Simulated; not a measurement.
## OH on Ir(100): change of the work function

Wanted: Δφ(θ) for OH/Ir(100), starting from the top site.

Program: an electronic-structure code. Level of theory: plane-wave DFT, PBEsol, built-in PAW. Results are calculated unless marked as measured.

This is a report of a sequence of runs, with most program output left out.

**1. Starting point**

The cell holds 4 atoms: 4 Ir. Its edges and angles: a = 2.715 Å, b = 2.715 Å, c = 23.760 Å, α = 90.0°, β = 90.0°, γ = 90.0°. Vacuum lies along c.

As a file:

```cif
data_structure
_symmetry_space_group_name_H-M 'P 1'
_symmetry_Int_Tables_number 1
_cell_length_a 2.7153
_cell_length_b 2.7153
_cell_length_c 23.7600
_cell_angle_alpha 90.000
_cell_angle_beta 90.000
_cell_angle_gamma 90.000
_cell_volume 175.18
loop_
_atom_site_label
_atom_site_type_symbol
_atom_site_fract_x
_atom_site_fract_y
_atom_site_fract_z
_atom_site_occupancy
Ir1 Ir 0.50000 0.50000 0.37879 1
Ir2 Ir 0.00000 0.00000 0.45960 1
Ir3 Ir 0.50000 0.50000 0.54040 1
Ir4 Ir 0.00000 0.00000 0.62121 1
```

**2. The clean slab**

The bare slab comes first, as the zero from which every change is counted. The two lowest layers are held at bulk places and the upper ones relax. The dipole correction removes the false field that a one-sided slab makes across the periodic vacuum, so each face gets a flat vacuum level of its own.

Input file input.yaml:

```yaml
crystal:
  lattice:
    - [2.7152900398, 0.0, 0.0]
    - [0.0, 2.7152900398, 0.0]
    - [0.0, 0.0, 23.76]
  atoms:
    - { symbol: Ir, position: [0.5, 0.5, 0.3787878788] }
    - { symbol: Ir, position: [0.0, 0.0, 0.4595959596] }
    - { symbol: Ir, position: [0.5, 0.5, 0.5404040404] }
    - { symbol: Ir, position: [0.0, 0.0, 0.6212121212] }
kpoints:
  mp_grid: { grid: [11, 11, 1] }
hamiltonian:
  xc: pbesol
scf:
  occupations: { method: fermi_dirac, width: 0.1 }
  convergence: { dr2_threshold: 1.0e-08 }
efield:
  axis: 3
  dipole_correction: true
  ramp_position: 0.97
  ramp_width: 0.06
relax:
  f_tol: 0.02
  max_steps: 60
  constraints: [{ sites: [0, 1] }]
output:
  write_potential: true
  write_density: true
  volumetric_format: npy
```

Command:

```bash
> dft run input.yaml --threads 4 --pin off --max-ram 12288MiB --backend cpu --events-out ev --progress --plain --runs-dir out
```

Run time: 13 s. Hardware: 4 threads of Arm Neoverse V2, shared host; peak memory 0.49 GiB; 51 s of CPU time.

The steps of the relaxation:

| step | energy less that of the first step (eV) | largest force component (eV/Å) |
| --- | --- | --- |
| 1 | 0.0000 | 1.0644 |
| 2 | -0.0012 | 1.3071 |
| 3 | -0.0584 | 0.1109 |
| 4 | -0.0588 | 0.0029 |

Forces are held to the 8 operations that the run works with; a distortion that breaks them can't arise in this run.

The atoms that moved most (Å):

| atom | dx | dy | dz | length |
| --- | --- | --- | --- | --- |
| Ir4 | 0.000 | 0.000 | -0.100 | 0.100 |

Final coordinates:

```cif
data_structure
_symmetry_space_group_name_H-M 'P 1'
_symmetry_Int_Tables_number 1
_cell_length_a 2.7153
_cell_length_b 2.7153
_cell_length_c 23.7600
_cell_angle_alpha 90.000
_cell_angle_beta 90.000
_cell_angle_gamma 90.000
_cell_volume 175.18
loop_
_atom_site_label
_atom_site_type_symbol
_atom_site_fract_x
_atom_site_fract_y
_atom_site_fract_z
_atom_site_occupancy
Ir1 Ir 0.50000 0.50000 0.37879 1
Ir2 Ir 0.00000 0.00000 0.45960 1
Ir3 Ir 0.50000 0.50000 0.54061 1
Ir4 Ir 0.00000 0.00000 0.61701 1
```

This step gave:

- energy at zero smearing: -47192.9470 eV
- work function, upper face: 5.665 eV
- dipole along the normal: 7.06e-4 e·Å

Running mean over 1.92 Å of the planar mean; the ramp of the sawtooth is left out. The electron's electrostatic potential energy less the Fermi level by z:

z (Å), electron's electrostatic potential energy less the Fermi level (eV) and a bar from the least value:
```
      3.0        5.7 ##############################
      3.5        5.7 ##############################
      4.0        5.7 ##############################
      4.5        5.7 ##############################
      5.0        5.7 ##############################
      5.5        5.7 ##############################
      6.0        5.6 ##############################
      6.5        5.5 ##############################
      7.0        4.9 #############################
      7.5        2.3 #########################
      8.0       -3.4 ################
      8.5       -9.4 ########
      9.0      -12.2 ###
      9.5      -12.9 ##
     10.0      -13.1 ##
     10.5      -13.2 ##
     11.0      -13.4 ##
     11.5      -13.4 ##
     12.0      -13.5 ##
     12.5      -13.6 #
     13.0      -13.9 #
     13.5      -14.5 
     14.0      -14.3 
     14.5      -13.1 ##
     15.0      -10.9 #####
     15.5       -5.6 #############
     16.0        0.8 #######################
     16.5        4.4 ############################
     17.0        5.3 #############################
     17.5        5.6 ##############################
     18.0        5.6 ##############################
     18.5        5.7 ##############################
     19.0        5.7 ##############################
     19.5        5.7 ##############################
     20.0        5.7 ##############################
     20.5        5.7 ##############################
```

The relaxation took 4 steps and lowered the energy by 0.059 eV; the largest force on the free atoms ends at 0.0029 eV/Å.

The work function of the upper face is 5.67 eV.

**3. Adsorbate added, k-mesh 6×6×1, coverage 0.25 ML**

System of this step: OH/Ir(100). The cell holds 18 atoms: 16 Ir, 1 O and 1 H. Its edges and angles: a = 5.431 Å, b = 5.431 Å, c = 26.710 Å, α = 90.0°, β = 90.0°, γ = 90.0°. Vacuum lies along c.

The clean slab as it ended is repeated in the plane and the adsorbate is set on one face; the cell's size fixes the coverage, and the k-mesh shrinks with it to keep the sampling density about even. Adsorbate and upper layers relax, since the dipole depends on the height.

Input file input.yaml:

```yaml
crystal:
  lattice:
    - [5.4305800796, 0.0, 0.0]
    - [0.0, 5.4305800796, 0.0]
    - [0.0, 0.0, 26.7102411506]
  atoms:
    - { symbol: Ir, position: [0.25, 0.25, 0.3369494101] }
    - { symbol: Ir, position: [0.0, 0.0, 0.4088319509] }
    - { symbol: Ir, position: [0.25, 0.25, 0.4808992536] }
    - { symbol: Ir, position: [0.0, 0.0, 0.5488621787] }
    - { symbol: Ir, position: [0.25, 0.75, 0.3369494101] }
    - { symbol: Ir, position: [0.0, 0.5, 0.4088319509] }
    - { symbol: Ir, position: [0.25, 0.75, 0.4808992536] }
    - { symbol: Ir, position: [0.0, 0.5, 0.5488621787] }
    - { symbol: Ir, position: [0.75, 0.25, 0.3369494101] }
    - { symbol: Ir, position: [0.5, 0.0, 0.4088319509] }
    - { symbol: Ir, position: [0.75, 0.25, 0.4808992536] }
    - { symbol: Ir, position: [0.5, 0.0, 0.5488621787] }
    - { symbol: Ir, position: [0.75, 0.75, 0.3369494101] }
    - { symbol: Ir, position: [0.5, 0.5, 0.4088319509] }
    - { symbol: Ir, position: [0.75, 0.75, 0.4808992536] }
    - { symbol: Ir, position: [0.5, 0.5, 0.5488621787] }
    - { symbol: O, position: [0.0, 0.0, 0.626360543] }
    - { symbol: H, position: [0.0, 0.0, 0.6630505899] }
kpoints:
  mp_grid: { grid: [6, 6, 1] }
hamiltonian:
  xc: pbesol
scf:
  occupations: { method: fermi_dirac, width: 0.1 }
  convergence: { dr2_threshold: 1.0e-08 }
efield:
  axis: 3
  dipole_correction: true
  ramp_position: 0.97
  ramp_width: 0.06
relax:
  f_tol: 0.02
  max_steps: 60
  constraints: [{ sites: [0, 1, 4, 5, 8, 9, 12, 13] }]
output:
  bader: true
  dos: { projected: true, e_range: [-8, 4] }
  write_potential: true
  write_density: true
  volumetric_format: npy
  elf: true
```

Run time: 3.7 min. Hardware: 4 threads; peak memory 3.4 GiB.

This run has no spin polarisation although its electron count is odd.

Relaxation path:

| step | energy less that of the first step (eV) | largest force component (eV/Å) |
| --- | --- | --- |
| 1 | 0.0000 | 2.7718 |
| 2 | -0.2422 | 0.4497 |
| 3 | -0.2518 | 0.6542 |
| 4 | -0.2624 | 0.0263 |
| 5 | -0.2624 | 0.0026 |

The run keeps the 8 symmetry operations that it works with, so distortions that break them were not tested.

The atoms that moved most (Å):

| atom | dx | dy | dz | length |
| --- | --- | --- | --- | --- |
| H18 | 0.000 | 0.000 | -0.106 | 0.106 |
| O17 | 0.000 | 0.000 | -0.089 | 0.089 |
| Ir4 | 0.000 | 0.000 | 0.084 | 0.084 |
| Ir8 | 0.000 | 0.000 | -0.020 | 0.020 |
| Ir12 | 0.000 | 0.000 | -0.020 | 0.020 |
| Ir15 | 0.014 | 0.014 | -0.002 | 0.019 |
| Ir7 | -0.014 | 0.014 | -0.002 | 0.019 |
| Ir11 | 0.014 | -0.014 | -0.002 | 0.019 |

The relaxed structure:

```cif
data_structure
_symmetry_space_group_name_H-M 'P 1'
_symmetry_Int_Tables_number 1
_cell_length_a 5.4306
_cell_length_b 5.4306
_cell_length_c 26.7102
_cell_angle_alpha 90.000
_cell_angle_beta 90.000
_cell_angle_gamma 90.000
_cell_volume 787.72
loop_
_atom_site_label
_atom_site_type_symbol
_atom_site_fract_x
_atom_site_fract_y
_atom_site_fract_z
_atom_site_occupancy
Ir1 Ir 0.25000 0.25000 0.33695 1
Ir2 Ir 0.00000 0.00000 0.40883 1
Ir3 Ir 0.24750 0.24750 0.48082 1
Ir4 Ir 0.00000 0.00000 0.55199 1
Ir5 Ir 0.25000 0.75000 0.33695 1
Ir6 Ir 0.00000 0.50000 0.40883 1
Ir7 Ir 0.24750 0.75250 0.48082 1
Ir8 Ir 0.00000 0.50000 0.54810 1
Ir9 Ir 0.75000 0.25000 0.33695 1
Ir10 Ir 0.50000 0.00000 0.40883 1
Ir11 Ir 0.75250 0.24750 0.48082 1
Ir12 Ir 0.50000 0.00000 0.54810 1
Ir13 Ir 0.75000 0.75000 0.33695 1
Ir14 Ir 0.50000 0.50000 0.40883 1
Ir15 Ir 0.75250 0.75250 0.48082 1
Ir16 Ir 0.50000 0.50000 0.54846 1
O17 O 0.00000 0.00000 0.62303 1
H18 H 0.00000 0.00000 0.65908 1
```

This step gave:

- energy at zero smearing: -189347.4982 eV
- work function, upper face: 4.203 eV
- work function, lower face: 5.670 eV
- dipole along the normal: 0.2390 e·Å
- step between the vacuum levels: -1.467 eV

Running mean over 1.92 Å of the planar mean; the ramp of the sawtooth is left out. Table of electron's electrostatic potential energy less the Fermi level by z:

| z (Å) | electron's electrostatic potential energy less the Fermi level (eV) |
| --- | --- |
| 4 | 5.67 |
| 5 | 5.67 |
| 6 | 5.62 |
| 7 | 4.86 |
| 8 | -3.39 |
| 9 | -12.2 |
| 10 | -13.1 |
| 11 | -13.4 |
| 12 | -13.5 |
| 13 | -13.9 |
| 14 | -14.2 |
| 15 | -11.1 |
| 16 | -0.366 |
| 17 | 3.54 |
| 18 | 4.03 |
| 19 | 4.18 |
| 20 | 4.20 |
| 21 | 4.20 |
| 22 | 4.20 |
| 23 | 4.20 |

The density of states has structure finer than the step of the table below, so its rows give means over 0.5 eV, whole bins alone (the curve runs from -8 to 1.98 eV). Peaks (eV: height): -5.38: 36.6, -3.52: 39.9, -3.43: 51.0, -3.28: 31.8, -2.86: 34.9, 0.84: 43.7, 1.08: 37.5.

Density of states against energy, zero at the Fermi level; means over each step:

| energy (eV) | density of states (states/eV a cell) |
| --- | --- |
| -7.5 | 9.01 |
| -7.0 | 14.1 |
| -6.5 | 16.5 |
| -6.0 | 17.4 |
| -5.5 | 16.1 |
| -5.0 | 14.7 |
| -4.5 | 20.3 |
| -4.0 | 19.2 |
| -3.5 | 27.4 |
| -3.0 | 18.3 |
| -2.5 | 16.7 |
| -2.0 | 24.1 |
| -1.5 | 17.9 |
| -1.0 | 22.2 |
| -0.5 | 21.3 |
| 0.0 | 23.6 |
| 0.5 | 17.2 |
| 1.0 | 22.4 |
| 1.5 | 9.07 |

Projected DOS per atom over height of the atomic layer and energy from the Fermi level. Layers: Ir4 Ir4 Ir4 Ir4 O H from below.

Ten even steps from '0' (0.00 states/eV) to '9' (2.09 states/eV), each cell a mean:
```
111100
333300
577500
545510
854720
843620
844730
643620
954510
843610
523630
766630
568540
456570
454530
443310
355400
465300
257400
157300
145100
012000
```
Columns: height of the atomic layer (Å) from 9 to 17.6 (not evenly spaced); rows upwards: energy from the Fermi level (eV) from -7.96 to 1.95.

Valence density in the ca plane at fractional y = 0.000, with atoms of Ir and O and H within 0.2 Å of it. It is the smooth field of the valence electrons, not physical close to the nuclei.

Values in e/Å³, 8 rows by 16 columns, each cell a mean:
```
0.3 3.5 3.9 0.3 0.4 4.6 2.6 2.8 1.1 0.0 0.0 0.0 0.0 0.0 0.0 0.0
0.4 0.6 0.6 0.4 0.4 0.7 0.4 0.2 0.1 0.0 0.0 0.0 0.0 0.0 0.0 0.0
0.3 1.0 1.1 0.4 0.4 1.4 0.5 0.0 0.0 0.0 0.0 0.0 0.0 0.0 0.0 0.0
0.3 4.5 5.0 0.3 0.7 6.6 2.7 0.1 0.0 0.0 0.0 0.0 0.0 0.0 0.0 0.0
0.3 3.5 3.9 0.3 0.6 5.2 2.0 0.0 0.0 0.0 0.0 0.0 0.0 0.0 0.0 0.0
0.4 0.6 0.6 0.4 0.4 0.7 0.3 0.0 0.0 0.0 0.0 0.0 0.0 0.0 0.0 0.0
0.3 1.0 1.1 0.4 0.4 1.3 0.7 0.5 0.2 0.0 0.0 0.0 0.0 0.0 0.0 0.0
0.3 4.5 5.0 0.3 0.4 5.9 3.5 4.0 1.7 0.1 0.0 0.0 0.0 0.0 0.0 0.0
```
Columns run along c (16.0 Å, from fractional 0.34 to 0.94 of the cell), rows up along a (5.4 Å). Atoms in or near the plane, at fractional coordinates: Ir at (0.41, 0.00), Ir at (0.55, 0.00), Ir at (0.41, 0.50), Ir at (0.55, 0.50), O at (0.62, 0.00), H at (0.66, 0.00).

Electrostatic potential energy in the ca plane at fractional y = 0.000, with atoms of Ir and O and H within 0.2 Å of it. With pseudopotentials it is smooth inside the atoms' cores, unlike the true potential.

Ten even steps from '0' (-64 eV) to '9' (9 eV), each cell a mean:
```
99840004899996200266335569999999999999999999
99974247899998533589879999999999999999999999
99998788998999888899999999999999999999999999
89998889998899988999999999999999999999999999
99986568999998756899999999999999999999999999
99862015899996201489999999999999999999999999
99840003799985000279999999999999999999999999
99840004899985100379999999999999999999999999
99974247899997433689999999999999999999999999
99998788998999888899999999999999999999999999
89998889998899988999999999999999999999999999
99986568999998766799999999999999999999999999
99862015899997311378557889999999999999999999
99840003799996100165213248999999999999999999
```
Columns run along c (16.0 Å, from fractional 0.34 to 0.94 of the cell; values clipped at the 3rd and 97th percentile), rows up along a (5.4 Å). Atoms in or near the plane, at fractional coordinates: Ir at (0.41, 0.00), Ir at (0.55, 0.00), Ir at (0.41, 0.50), Ir at (0.55, 0.50), O at (0.62, 0.00), H at (0.66, 0.00).

ELF in the ca plane at fractional y = 0.000, with atoms of Ir and O and H within 0.2 Å of it. It is the smooth field of the valence electrons, not physical close to the nuclei.

Values, 8 rows by 16 columns, each cell a mean:
```
0.21 0.24 0.35 0.59 0.33 0.24 0.39 0.58 0.50 0.73 0.70 0.08 0.00 0.00 0.00 0.00
0.33 0.35 0.28 0.33 0.30 0.33 0.29 0.36 0.24 0.44 0.16 0.01 0.00 0.00 0.00 0.00
0.30 0.33 0.28 0.38 0.29 0.30 0.30 0.38 0.14 0.03 0.01 0.00 0.00 0.00 0.00 0.00
0.18 0.22 0.39 0.58 0.36 0.20 0.49 0.57 0.27 0.04 0.00 0.00 0.00 0.00 0.00 0.00
0.21 0.25 0.35 0.59 0.33 0.23 0.45 0.57 0.23 0.03 0.00 0.00 0.00 0.00 0.00 0.00
0.33 0.35 0.28 0.33 0.30 0.32 0.28 0.35 0.13 0.08 0.03 0.00 0.00 0.00 0.00 0.00
0.30 0.33 0.28 0.38 0.29 0.31 0.31 0.40 0.33 0.59 0.28 0.02 0.00 0.00 0.00 0.00
0.18 0.22 0.39 0.58 0.35 0.21 0.40 0.57 0.51 0.68 0.83 0.11 0.00 0.00 0.00 0.00
```
Columns run along c (16.0 Å, from fractional 0.29 to 0.89 of the cell), rows up along a (5.4 Å). Atoms in or near the plane, at fractional coordinates: Ir at (0.41, 0.00), Ir at (0.55, 0.00), Ir at (0.41, 0.50), Ir at (0.55, 0.50), O at (0.62, 0.00), H at (0.66, 0.00).

The relaxation took 5 steps and lowered the energy by 0.26 eV; the largest force on the free atoms ends at 0.0026 eV/Å.

By hand: a sheet of dipoles makes a step −p/(ε₀A) in the electron's potential. With e/ε₀ = 180.95 V·Å, p = 0.2390 e·Å and A = 29.49 Å², that is −180.95 × (0.2390) / 29.49 = -1.467 eV, and the two vacuum levels of the run differ by -1.467 eV.

The covered face has 4.20 eV, -1.46 eV against the clean one; the bare back face has moved by -0.01 eV, a measure of how thin the slab is.

**4. The covered slab, k-mesh 6×6×1, coverage 0.5 ML**

System of this step: OH/Ir(100). The cell holds 20 atoms: 16 Ir, 2 O and 2 H. Its edges and angles: a = 5.431 Å, b = 5.431 Å, c = 26.710 Å, α = 90.0°, β = 90.0°, γ = 90.0°. Vacuum lies along c.

Another coverage, to see how the dipoles act on each other as their distance changes.

input.yaml, as its differences from that of step 3:

```diff
@@ -23,3 +23,5 @@
     - { symbol: O, position: [0.0, 0.0, 0.626360543] }
+    - { symbol: O, position: [0.5, 0.5, 0.626360543] }
     - { symbol: H, position: [0.0, 0.0, 0.6630505899] }
+    - { symbol: H, position: [0.5, 0.5, 0.6630505899] }
 kpoints:
@@ -46,2 +48 @@
   volumetric_format: npy
-  elf: true
```

The job ended after 3.3 min (4 threads; peak memory 3.4 GiB).

This run has no spin polarisation, although Ir can carry a moment.

The steps of the relaxation:

| step | energy less that of the first step (eV) | largest force component (eV/Å) |
| --- | --- | --- |
| 1 | 0.0000 | 2.8937 |
| 2 | -0.4706 | 0.3447 |
| 3 | -0.4835 | 0.4914 |
| 4 | -0.4965 | 0.0148 |

The run keeps the 16 symmetry operations that it works with, so distortions that break them were not tested.

The atoms that moved most (Å):

| atom | dx | dy | dz | length |
| --- | --- | --- | --- | --- |
| H19 | 0.000 | 0.000 | -0.107 | 0.107 |
| H20 | 0.000 | 0.000 | -0.107 | 0.107 |
| O17 | 0.000 | 0.000 | -0.088 | 0.088 |
| O18 | 0.000 | 0.000 | -0.088 | 0.088 |
| Ir4 | 0.000 | 0.000 | 0.075 | 0.075 |
| Ir16 | 0.000 | 0.000 | 0.075 | 0.075 |
| Ir12 | 0.000 | 0.000 | -0.034 | 0.034 |
| Ir8 | 0.000 | 0.000 | -0.034 | 0.034 |

Final coordinates:

```cif
data_structure
_symmetry_space_group_name_H-M 'P 1'
_symmetry_Int_Tables_number 1
_cell_length_a 5.4306
_cell_length_b 5.4306
_cell_length_c 26.7102
_cell_angle_alpha 90.000
_cell_angle_beta 90.000
_cell_angle_gamma 90.000
_cell_volume 787.72
loop_
_atom_site_label
_atom_site_type_symbol
_atom_site_fract_x
_atom_site_fract_y
_atom_site_fract_z
_atom_site_occupancy
Ir1 Ir 0.25000 0.25000 0.33695 1
Ir2 Ir 0.00000 0.00000 0.40883 1
Ir3 Ir 0.25000 0.25000 0.48082 1
Ir4 Ir 0.00000 0.00000 0.55166 1
Ir5 Ir 0.25000 0.75000 0.33695 1
Ir6 Ir 0.00000 0.50000 0.40883 1
Ir7 Ir 0.25000 0.75000 0.48082 1
Ir8 Ir 0.00000 0.50000 0.54759 1
Ir9 Ir 0.75000 0.25000 0.33695 1
Ir10 Ir 0.50000 0.00000 0.40883 1
Ir11 Ir 0.75000 0.25000 0.48082 1
Ir12 Ir 0.50000 0.00000 0.54759 1
Ir13 Ir 0.75000 0.75000 0.33695 1
Ir14 Ir 0.50000 0.50000 0.40883 1
Ir15 Ir 0.75000 0.75000 0.48082 1
Ir16 Ir 0.50000 0.50000 0.55166 1
O17 O 0.00000 0.00000 0.62305 1
O18 O 0.50000 0.50000 0.62305 1
H19 H 0.00000 0.00000 0.65903 1
H20 H 0.50000 0.50000 0.65903 1
```

Numbers from this step:

| Property | Result |
| --- | --- |
| energy at zero smearing | -189923.1618 eV |
| work function, upper face | 3.273 eV |
| work function, lower face | 5.675 eV |
| dipole along the normal | 0.3914 e·Å |
| step between the vacuum levels | -2.402 eV |

The density of states has structure finer than the step of the table below, so its rows give means over 0.25 eV, whole bins alone (the curve runs from -8 to 1.98 eV). Peaks (eV: height): -4.540: 32.5, -3.520: 54.5, -3.430: 49.8, -2.950: 32.0, -1.950: 48.6, -0.720: 32.0, 0.810: 33.7.

The density of states by energy, zero at the Fermi level; means over each step:

| energy (eV) | density of states (states/eV a cell) |
| --- | --- |
| -7.75 | 4.71 |
| -7.50 | 8.78 |
| -7.25 | 12.0 |
| -7.00 | 12.1 |
| -6.75 | 18.8 |
| -6.50 | 15.1 |
| -6.25 | 17.7 |
| -6.00 | 19.8 |
| -5.75 | 15.0 |
| -5.50 | 19.5 |
| -5.25 | 13.4 |
| -5.00 | 16.3 |
| -4.75 | 15.1 |
| -4.50 | 22.5 |
| -4.25 | 20.3 |
| -4.00 | 21.2 |
| -3.75 | 23.9 |
| -3.50 | 35.0 |
| -3.25 | 22.2 |
| -3.00 | 19.1 |
| -2.75 | 18.3 |
| -2.50 | 15.4 |
| -2.25 | 19.7 |
| -2.00 | 26.8 |
| -1.75 | 15.1 |
| -1.50 | 18.4 |
| -1.25 | 20.5 |
| -1.00 | 20.1 |
| -0.75 | 27.0 |
| -0.50 | 17.6 |
| -0.25 | 21.8 |
| 0.00 | 24.5 |
| 0.25 | 22.0 |
| 0.50 | 17.0 |
| 0.75 | 22.7 |
| 1.00 | 23.9 |
| 1.25 | 10.6 |
| 1.50 | 10.5 |
| 1.75 | 8.81 |

Projected DOS per atom over height of the atomic layer and energy from the Fermi level. Layers: Ir4 Ir4 Ir4 Ir4 O2 H2 from below.

Ten even steps from '_' (0.00 states/eV) to '@' (2.05 states/eV), each cell a mean:
```
::....::____
::------____
**####**..__
++==++++..__
@@++==##::__
%%==--**::__
%%++--##::__
**==--**::__
@@++====..__
%%==--==::__
**----**==__
##****++--__
****%%**##__
==++**++++__
==++++++--__
====--==..__
--++==++____
==**++==____
::++##==____
..++%%--____
..==++::____
__..::______
```
Columns: height of the atomic layer (Å) from 9 to 17.6 (not evenly spaced); rows upwards: energy from the Fermi level (eV) from -7.96 to 1.95.

The relaxation took 4 steps and lowered the energy by 0.50 eV; the largest force on the free atoms ends at 0.015 eV/Å.

The covered face has 3.27 eV, -2.39 eV against the clean one; the bare back face has moved by -0.01 eV, a measure of how thin the slab is.

(Part 1 of 2 ends here.)

[Logs are printed without paths, hosts, clocks, repeated set-up lines and the standing remarks that a program may print on its own settings, such as how far it seeks lower states.]

[Hosts, paths, dates, database ids (printed as entryN), source tags and the programs' standing remarks are cut or masked in the printed files.]

[Maps of the electrostatic potential energy from the program leave out the sawtooth potential of an applied field or a dipole correction, so their vacuum need not be flat; planar profiles and work functions include it.]

[The density of states shown here was stored with 400 of the rows of the run's finer table, so its peaks can read low, often by over a quarter, or be missed, and its means over a window can be off by a tenth or more.]
